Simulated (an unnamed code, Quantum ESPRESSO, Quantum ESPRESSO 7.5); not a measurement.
# 1T-SiSTe, 1 layer in a field-effect set-up

How rigid are the bands of 1T-SiSTe, 1 layer under field-effect doping?

Main program and level: Quantum ESPRESSO 7.5; plane-wave DFT, PBE, GBRV ultrasoft pseudopotentials (geometry by the unnamed code with PAW datasets; geometry under PBE).

**1. The starting structure**

The cell holds 3 atoms: 1 Te, 1 Si and 1 S. Cell: a = 3.361 Å, b = 3.361 Å, c = 24.305 Å, α = 90.0°, β = 90.0°, γ = 120.0°. It derives from SiSTe. Vacuum lies along c.

This sheet is a model structure: its symmetry is held, and its stability is not tested here.

**2. Relaxation with the unnamed code**

The geometry comes first, from a plane-wave PAW code, so that the later runs on this slab share one structure.

Input file input.yaml:

```yaml
crystal:
  lattice:
    - [3.3612985, 0.0, 0.0]
    - [-1.68064925, 2.9109698907, 0.0]
    - [0.0, 0.0, 24.3047788486]
  atoms:
    - { symbol: Te, position: [0.6666666667, 0.3333333333, 0.4525858914] }
    - { symbol: Si, position: [0.0, 0.0, 0.5106136425] }
    - { symbol: S, position: [0.3333333333, 0.6666666667, 0.5474141086] }
kpoints:
  mp_grid: { grid: [12, 12, 1] }
hamiltonian:
  xc: pbe
scf:
  occupations: { method: fermi_dirac, width: 0.05 }
  convergence: { dr2_threshold: 1.0e-08 }
efield:
  axis: 3
  dipole_correction: true
  ramp_position: 0.97
  ramp_width: 0.04
relax:
  f_tol: 0.01
  cell: { fix: [c, alpha, beta] }
output:
  write_potential: true
  write_density: true
  volumetric_format: npy
```

On the command line:

```sh
dft run input.yaml --threads 4 --pin off --max-ram 8192MiB --backend cpu --events-out ev --progress --plain --runs-dir out
```

Numbers of over 12 decimals in the logs are rounded to 6 here.

Output:

```text
Warning: relax.cell: scf.convergence.dr2_threshold = 1e-8 eV is looser than the 3e-10 eV advised for a relaxation that steers and ends on the stress (1e-10 eV for each atom of the cell: 3). What an SCF threshold leaves in a stress goes as its square root, and in the free energy as the threshold itself, and one threshold admits the most on a small cell: [figures from the program's tests cut] Set scf.convergence.dr2_threshold to 3e-10 eV or tighter. The threshold is an SCF's pass mark: one that does not reach it within its budget of iterations ends unconverged, or closes short of it on a stop that the run arms, and scf.convergence.dr2_threshold's page says what that costs each kind of run
Engine: dft, aarch64-unknown-linux-gnu
Pseudopotentials: kind: paw
Pseudopotential: Te, paw, valence charge 16, recommended cutoff 420 eV (normal), Te.paw
Pseudopotential: Si, paw, valence charge 4, recommended cutoff 420 eV (normal), Si.paw
Pseudopotential: S, paw, valence charge 6, recommended cutoff 420 eV (normal), S.paw
Functional definition: PBE
  parameter kappa = 0.804
  parameter beta = 0.066725
  exchange = pbe_x(kappa = kappa, mu = beta*pi^2/3)
  correlation = pbe_c(beta = beta)
Crystal: 3 atoms, lattice volume = 237.813 Å³
Basis set: ecut = 420 eV, 4713 PW (Γ), exchange–correlation on 48×48×360 points (8 copies of the dense FFT grid, shifted against one another)
Bands: 17, of which v1, the nominal top of the filled ones, is band 13 counted from 1 (12 counted from 0)
Symmetry: 6 space group operations
Space group: P3m1 (ITA 156), of the structure as read, at distance tolerance 6.2e-5 Å
k-points: 19 of 144 (time reversal used)
Non-local potential: Te, projectors of the file, l = 0: 2, l = 1: 2, l = 2: 2, l = 3: 2
Non-local potential: Si, projectors of the file, l = 0: 2, l = 1: 2, l = 2: 2
Non-local potential: S, projectors of the file, l = 0: 2, l = 1: 2, l = 2: 2
PAW form: soft (Blöchl's): semilocal exchange-correlation on the pseudo side does not see the compensation charge
PAW one-centre angular grid: Te, 590 points (default); XC on 64 Gauss nodes
PAW one-centre angular grid: Si, 110 points (default); XC on 64 Gauss nodes
PAW one-centre angular grid: S, 110 points (default); XC on 64 Gauss nodes
Initial density: superposition of atomic densities (neutral atoms: chi_scale 0, normalization atom), corrected by the library's trained network
Initial wavefunctions: pseudopotential atomic-orbital guess
Functional: x = pbe(κ = 0.804, μ = 0.219515), c = pbe(β = 0.066725)
SCF iter   1: F=—  HF=-8515.709638 eV  |F-HF|=—  |Δ(HF+E_count)|=         —  Δρ=2.42e-3  dr2=8.27e-2  ethr=1.77e-3  p=0.024 e·Å  D=1.86e-2 V/Å  ΔV_dip=-0.45 eV  dr2_dipole=1.72e-2  V_vac-E_F(+/−)=4.39/4.84 eV  ⟨swp⟩=10.9  Hψ=2703  notcnv=0
efield: sawtooth ramp at fractional position 0.9700 (set: `efield.ramp_position`, or a place that a band, a saddle search or an elastic batch's reference lends), width 0.0400; the density the first Hamiltonian is built on has a dipole p = 0.024 e·Å; the dipole correction subtracts the counter field D = 1.86e-2 V/Å, which shifts the + side's vacuum level by -0.45 eV against the − side's; the planar-averaged density in the ramp window peaks in size at 4.6e-6 e/Å³
preconditioner: auto → LDOS  [metal: Δε(μ)=0.111 eV  Ē_g=10.825 eV  σ=0.050 eV  W_gap=0.42  n_scr=14 (ndim 8)  ℏωp=9.6 eV  f_vac=0.735  D(μ)=0.81/eV (n_scr^D=6)  β→1.0]
SCF iter   2: F=—  HF=-8515.706311 eV  |F-HF|=—  |Δ(HF+E_count)|=   3.33e-3  Δρ=1.57e-3  dr2=3.58e-2  ethr=3.18e-4  p=-0.038 e·Å  D=-2.92e-2 V/Å  ΔV_dip=0.71 eV  dr2_dipole=8.48e-3  V_vac-E_F(+/−)=5.46/4.75 eV  ⟨swp⟩=4.3  Hψ=780  notcnv=0
SCF iter   3: F=—  HF=-8515.699750 eV  |F-HF|=—  |Δ(HF+E_count)|=   6.56e-3  Δρ=4.32e-4  dr2=1.61e-3  ethr=1.38e-4  p=-0.006 e·Å  D=-4.83e-3 V/Å  ΔV_dip=0.12 eV  dr2_dipole=3.26e-4  V_vac-E_F(+/−)=5.08/4.96 eV  ⟨swp⟩=3.9  Hψ=595  notcnv=0
SCF iter   4: F=—  HF=-8515.699511 eV  |F-HF|=—  |Δ(HF+E_count)|=   2.39e-4  Δρ=8.98e-5  dr2=3.06e-5  ethr=6.19e-6  p=-0.011 e·Å  D=-8.32e-3 V/Å  ΔV_dip=0.20 eV  dr2_dipole=4.34e-6  V_vac-E_F(+/−)=5.14/4.94 eV  ⟨swp⟩=2.3  Hψ=505  notcnv=0
SCF iter   5: F=—  HF=-8515.699474 eV  |F-HF|=—  |Δ(HF+E_count)|=   3.63e-5  Δρ=4.49e-5  dr2=5.26e-6  ethr=1.18e-7  p=-0.012 e·Å  D=-8.80e-3 V/Å  ΔV_dip=0.21 eV  dr2_dipole=1.15e-7  V_vac-E_F(+/−)=5.15/4.94 eV  ⟨swp⟩=2.6  Hψ=648  notcnv=0
SCF iter   6: F=—  HF=-8515.699510 eV  |F-HF|=—  |Δ(HF+E_count)|=   3.58e-5  Δρ=9.85e-6  dr2=5.41e-7  ethr=2.02e-8  p=-0.012 e·Å  D=-8.81e-3 V/Å  ΔV_dip=0.21 eV  dr2_dipole=2.57e-11  V_vac-E_F(+/−)=5.16/4.94 eV  ⟨swp⟩=2.2  Hψ=576  notcnv=0
SCF iter   7: F=—  HF=-8515.699510 eV  |F-HF|=—  |Δ(HF+E_count)|=   2.49e-8  Δρ=2.59e-6  dr2=3.65e-8  ethr=2.08e-9  p=-0.012 e·Å  D=-8.80e-3 V/Å  ΔV_dip=0.21 eV  dr2_dipole=2.12e-9  V_vac-E_F(+/−)=5.16/4.94 eV  ⟨swp⟩=2.8  Hψ=539  notcnv=0
SCF iter   8: F=-8515.699510 eV  HF=-8515.699510 eV  |F-HF|=1.18e-8  |Δ(HF+E_count)|=   3.04e-8  Δρ=9.16e-7  dr2=2.35e-9  ethr=3.85e-11  p=-0.012 e·Å  D=-8.79e-3 V/Å  ΔV_dip=0.21 eV  dr2_dipole=8.99e-11  V_vac-E_F(+/−)=5.16/4.94 eV  ⟨swp⟩=10.5  Hψ=2234  notcnv=0
SCF 1 converged in 8 iterations: F = -8515.699510 eV  dr2 = 2.35e-9
  greatest PAW one-centre occupation: 0.998 electrons in one spin orbital (limit 2), on the Te atom at site 0 (counted from 0), in its partial waves of l = 2
relax step   1: F+E_penalty+E_count = -8515.69951031 eV  Δ(F+E_penalty+E_count) = +0.000e0 eV  max|allowed force component| = 6.075e0 eV/Å  Δτ_max = 0.0000 Å  P = +9.418 GPa  Ω = 237.813 Å³  fix = [c, alpha, beta]  reactions: c +9.202 GPa  (8 SCF iters, accepted)
Crystal: 3 atoms, lattice volume = 242.983 Å³
Basis set: ecut = 420 eV, 4761 PW (Γ), exchange–correlation on 48×48×360 points (8 copies of the dense FFT grid, shifted against one another)
Initial density: handed on by an earlier stage of this run
Initial wavefunctions: those handed on with the density
iter 1 solved again at ethr=8.13e-4 eV; its pass at ethr=3.10e-3 eV (dr2=2.11e-1 eV) is discarded
SCF iter   1: F=—  HF=-8517.565155 eV  |F-HF|=—  |Δ(HF+E_count)|=         —  Δρ=7.08e-3  dr2=2.11e-1  ethr=8.13e-4  p=-0.012 e·Å  D=-8.79e-3 V/Å  ΔV_dip=0.21 eV  dr2_dipole=5.99e-4  V_vac-E_F(+/−)=4.56/4.35 eV  ⟨swp⟩=1.6  Hψ=2685  notcnv=0
[...]
relax step   3: F+E_penalty+E_count = -8518.04302317 eV  Δ(F+E_penalty+E_count) = -5.228e-1 eV  max|allowed force component| = 3.154e-1 eV/Å  Δτ_max = 0.1980 Å  P = +1.696 GPa  Ω = 241.374 Å³  energy of the carried Pulay correction = -1.614e-4 eV  fix = [c, alpha, beta]  reactions: c +0.445 GPa  (9 SCF iters, accepted)
[...]
relax step   4: F+E_penalty+E_count = -8518.17215687 eV  Δ(F+E_penalty+E_count) = -1.291e-1 eV  max|allowed force component| = 1.675e-1 eV/Å  Δτ_max = 0.0296 Å  P = +0.303 GPa  Ω = 259.092 Å³  energy of the carried Pulay correction = -9.304e-4 eV  fix = [c, alpha, beta]  reactions: c +0.274 GPa  (7 SCF iters, accepted)
[...]
relax step   5: F+E_penalty+E_count = -8518.17583316 eV  Δ(F+E_penalty+E_count) = -3.676e-3 eV  max|allowed force component| = 5.584e-2 eV/Å  Δτ_max = 0.0067 Å  P = +0.061 GPa  Ω = 261.319 Å³  energy of the carried Pulay correction = -1.023e-3 eV  fix = [c, alpha, beta]  reactions: c +0.071 GPa  (6 SCF iters, accepted)
[...]
relax step   6: F+E_penalty+E_count = -8518.17605102 eV  Δ(F+E_penalty+E_count) = -2.179e-4 eV  max|allowed force component| = 2.454e-2 eV/Å  Δτ_max = 0.0033 Å  P = +0.003 GPa  Ω = 261.731 Å³  energy of the carried Pulay correction = -1.040e-3 eV  fix = [c, alpha, beta]  reactions: c +0.010 GPa  (5 SCF iters, accepted)
[...]
relax step   7: F+E_penalty+E_count = -8518.17608669 eV  Δ(F+E_penalty+E_count) = -3.568e-5 eV  max|allowed force component| = 1.763e-3 eV/Å  Δτ_max = 0.0016 Å  P = -0.001 GPa  Ω = 261.654 Å³  energy of the carried Pulay correction = -1.037e-3 eV  fix = [c, alpha, beta]  reactions: c +0.001 GPa  (5 SCF iters, accepted)
Initial wavefunctions: pseudopotential atomic-orbital guess (no wavefunctions were taken with the density)
iter 1 solved again at ethr=2.50e-6 eV; its pass at ethr=3.10e-3 eV (dr2=6.50e-4 eV) is discarded
SCF iter   1: F=—  HF=-8518.175046 eV  |F-HF|=—  |Δ(HF+E_count)|=         —  Δρ=1.49e-4  dr2=1.67e-6  ethr=2.50e-6  p=-0.041 e·Å  D=-2.83e-2 V/Å  ΔV_dip=0.69 eV  dr2_dipole=6.81e-9  V_vac-E_F(+/−)=5.10/4.42 eV  ⟨swp⟩=3.0  Hψ=3299  notcnv=0
efield: sawtooth ramp at fractional position 0.9700 (set: `efield.ramp_position`, or a place that a band, a saddle search or an elastic batch's reference lends), width 0.0400; the density the first Hamiltonian is built on has a dipole p = -0.041 e·Å; the dipole correction subtracts the counter field D = -2.83e-2 V/Å, which shifts the + side's vacuum level by +0.69 eV against the − side's; the planar-averaged density in the ramp window peaks in size at 2.6e-6 e/Å³
eigensolver tolerance schedule: the retry pair's looser diagonalisation over-reported the residual by 388.72 of it (diagonalisation noise at 0.46 of the residual, at the tolerance the schedule requests for it); recorded, not acted on — ethr = c·dr2/N_el stays at c = 1.0e-1
preconditioner: auto → LDOS  [insulator: Δε(μ)=0.133 eV  Ē_g=9.357 eV  σ=0.050 eV  W_gap=0.58  n_scr=14 (ndim 8)  ℏωp=9.2 eV  f_vac=0.707  D(μ)=1.18/eV (n_scr^D=6)  ε∞_Penn≈2.0  β→1.0]
SCF iter   2: F=—  HF=-8518.177194 eV  |F-HF|=—  |Δ(HF+E_count)|=   2.15e-3  Δρ=1.03e-5  dr2=2.87e-7  ethr=6.41e-9  p=-0.041 e·Å  D=-2.82e-2 V/Å  ΔV_dip=0.68 eV  dr2_dipole=1.45e-9  V_vac-E_F(+/−)=5.10/4.42 eV  ⟨swp⟩=3.1  Hψ=703  notcnv=0
SCF iter   3: F=—  HF=-8518.177189 eV  |F-HF|=—  |Δ(HF+E_count)|=   4.49e-6  Δρ=3.73e-6  dr2=2.09e-8  ethr=1.10e-9  p=-0.041 e·Å  D=-2.82e-2 V/Å  ΔV_dip=0.69 eV  dr2_dipole=1.16e-10  V_vac-E_F(+/−)=5.10/4.42 eV  ⟨swp⟩=2.0  Hψ=568  notcnv=0
SCF iter   4: F=-8518.177194 eV  HF=-8518.177193 eV  |F-HF|=2.62e-7  |Δ(HF+E_count)|=   4.04e-6  Δρ=5.85e-7  dr2=5.95e-10  ethr=3.85e-11  p=-0.041 e·Å  D=-2.83e-2 V/Å  ΔV_dip=0.69 eV  dr2_dipole=1.26e-11  V_vac-E_F(+/−)=5.10/4.42 eV  ⟨swp⟩=13.6  Hψ=2596  notcnv=0
SCF 8 converged in 4 iterations: F = -8518.177194 eV  dr2 = 5.95e-10
relax step   8: F+E_penalty+E_count = -8518.17719362 eV  Δ(F+E_penalty+E_count) = -1.107e-3 eV  max|allowed force component| = 1.593e-3 eV/Å  Δτ_max = 0.0000 Å  P = +0.001 GPa  Ω = 261.654 Å³  fix = [c, alpha, beta]  reactions: c +0.001 GPa  stress off target by 3.31e-4 GPa on what of the cell is left free  SCF on the basis re-selected at this cell (its energy is not comparable with the rows above)  (4 SCF iters)
basis re-selected at this cell: Δ(F+E_penalty+E_count) = -1.107e-3 eV, ΔP = +0.002 GPa vs the last step (what re-selecting the basis moved, of the pressure what is left beyond the Pulay correction that the steps carried, after the strain that the cell walked since its last selection, with what the two solves' SCF thresholds leave and, on support functions, any second-order correction that the steps lacked; it is no m [...]
WARN: The input density's exchange-correlation potential varies sharply where the density is thin. Do not read a vacuum level from v_tot or v_xc, or from such a field of the output density. On a cell that repeats whose density bears no net charge and no dipole along the vacuum's axis use v_es (v_loc + v_h of the components); under efield.dipole_correction with no amplitude use v_es + v_field, which holds any external [...]
SCF converged after 4 iterations
Free energy (F): -8518.177194 eV
Harris-Foulkes:  -8518.177193 eV  (|F-HF|=2.62e-7)
Internal energy: -8518.167482 eV  (E = F + TS)
E sigma→0 (E₀):  -8518.172338 eV
Entropy (-TS):   -0.009711 eV (-3.237 meV/atom)
Fermi energy:    -1.304315 eV
Dipole field:    D = -0.028246 V/Å  (p = -0.040844 e·Å, saw-weighted, corrected)
Work function:   Φ+ = 5.1030 eV   Φ− = 4.4164 eV
Levels:          The Fermi level and band energies are counted from a zero that moves with the ramp; work functions are not
--- Per-component energies (eV) ---
  E_band       = -501.096007
  E_kinetic    = 328.592091
  E_local      = -16252.233866  (includes V_loc(G=0)·N_el)
  E_nonlocal   = -257.476056
  E_hartree    = 8153.003272
  E_xc         = -276.827031
  E_vxc        = -238.711925  (∫ρ·V_xc dr)
  E_paw        = -5774.939199  (= ΣΔE_a)
  E_vpaw       = -387.055734  (= ΣTr[D̂ρ^β])
  E_aug_tail   = -0.000179  (compensation charges beyond the density's cutoff)
  E_efield     = 0.000577  (sawtooth field / dipole correction)
  E_vefield    = -0.217936  (∫n·V_field dr)
  E_ewald      = 5561.712908
  E_smearing   = -0.009711  (= −TS)
  E_closure    = -0.000000  (closes the sum)
  Σ components = -8518.177194   (vs F -8518.177194, Δ=0.00e0)
--- Forces (eV/Å), atoms counted from 1 ---
  atom   1  Te     0.00000000     0.00000000    -0.00014944
  atom   2  Si    -0.00000000    -0.00000000    -0.00144734
  atom   3  S      0.00000000    -0.00000000     0.00159175
  max |Σ_I F_I| component: 5.03e-6 eV/Å
--- Stress (GPa, compression-positive) ---
        0.000331      -0.000000       0.000000
       -0.000000       0.000331      -0.000000
        0.000000      -0.000000       0.001373
  P = ⅓ Tr σ = 0.0007 GPa (0.007 kbar)
--- Band table (eV; the first three rows and the last of 19) ---
  k-point 0: bands = [... 9 lower, -3.7591, -3.7591, -0.7981, -0.7981, -0.4143, 1.9633, 2.1588, 2.1588]
  k-point 1: bands = [... 9 lower, -3.9084, -3.7860, -1.5802, -0.8721, 0.0730, 1.8554, 2.2614, 2.2869]
  k-point 2: bands = [... 9 lower, -4.2604, -3.6833, -2.9211, -1.1211, 0.2305, 1.7672, 2.6681, 2.7268]
  k-point 18: bands = [... 9 lower, -6.4178, -6.3846, -3.7343, -3.0825, -0.7463, 2.4963, 3.3656, 3.6550]
--- Relaxed structure (7 steps of the walk, 7 accepted, 1 SCFs on fresh bases) ---
  F+E_penalty+E_count = -8518.17719362 eV   max|allowed force component| = 1.593e-3 eV/Å   (the final SCF, on the basis selected at the relaxed cell)
  cell:  # Å, volume = 261.6543 Å³
    - [3.525760, 1.2172618398841974e-17, 0]
    - [-1.762880, 3.053398, 0]
    - [0, 0, 24.3047788486]
  atoms:
    - { symbol: Te, position: [0.666667, 0.333333, 0.437866] }
    - { symbol: Si, position: [0, 0, 0.510736] }
    - { symbol: S, position: [0.333333, 0.666667, 0.562011] }
```

Elapsed: 14 s, on 4 threads of Arm Neoverse V2, shared host; peak memory 0.52 GiB.

Relaxation path:

| step | energy less that of the first step (eV) | largest force component (eV/Å) | pressure (GPa) | volume (Å³) |
| --- | --- | --- | --- | --- |
| 1 | 0.0000 | 6.0750 | 9.42 | 237.81 |
| 2 | -1.8207 | 3.1171 | 4.30 | 242.98 |
| 3 | -2.3435 | 0.3154 | 1.70 | 241.37 |
| 4 | -2.4726 | 0.1675 | 0.30 | 259.09 |
| 5 | -2.4763 | 0.0558 | 0.06 | 261.32 |
| 6 | -2.4765 | 0.0245 | 0.00 | 261.73 |
| 7 | -2.4766 | 0.0018 | 0.00 | 261.65 |
| 8* | -2.4777 | 0.0016 | 0.00 | 261.65 |

Relaxation steps marked * repeat the geometry before them on a plane-wave basis chosen anew for their cell, so energy and pressure can jump there.

| cell as run | before | after | change |
| --- | --- | --- | --- |
| a (Å) | 3.361 | 3.526 | +4.9 % |
| b (Å) | 3.361 | 3.526 | +4.9 % |

The atoms that moved most (Å, along periodic axes as changes of fractional coordinates times the final cell, across vacuum about the mean position):

| atom | dx | dy | dz | length |
| --- | --- | --- | --- | --- |
| Te1 | 0.000 | 0.000 | -0.358 | 0.358 |
| S3 | 0.000 | 0.000 | 0.355 | 0.355 |

The relaxed structure:

```
Te Si S
1.0
     3.52576    0.00000    0.00000
    -1.76288    3.05340    0.00000
     0.00000    0.00000   24.30478
Te Si S
1 1 1
Direct
  0.66667 0.33333 0.43787
  0.00000 0.00000 0.51074
  0.33333 0.66667 0.56201
```

This step gave:

| Property | Result |
| --- | --- |
| free energy | -8518.1772 eV |
| energy at zero smearing | -8518.1723 eV |
| smearing term TS | 0.009711 eV |
| Fermi energy | -1.304 eV |
| symmetry operations | 6 |
| work function of the upper face | 5.103 eV |
| work function of the lower face | 4.416 eV |
| dipole along the normal | -0.04084 e·Å |

[end of part 1 of 7]

[Logs are printed without paths, hosts, clocks, repeated set-up lines and the standing remarks that a program may print on its own settings, such as how far it seeks lower states.]

[Hosts, paths, dates, database ids (printed as entryN), source tags and the programs' standing remarks are cut or masked in the printed files.]

[Maps of the electrostatic potential energy from the unnamed code leave out the sawtooth potential of an applied field or a dipole correction, so their vacuum need not be flat; planar profiles and work functions include it.]
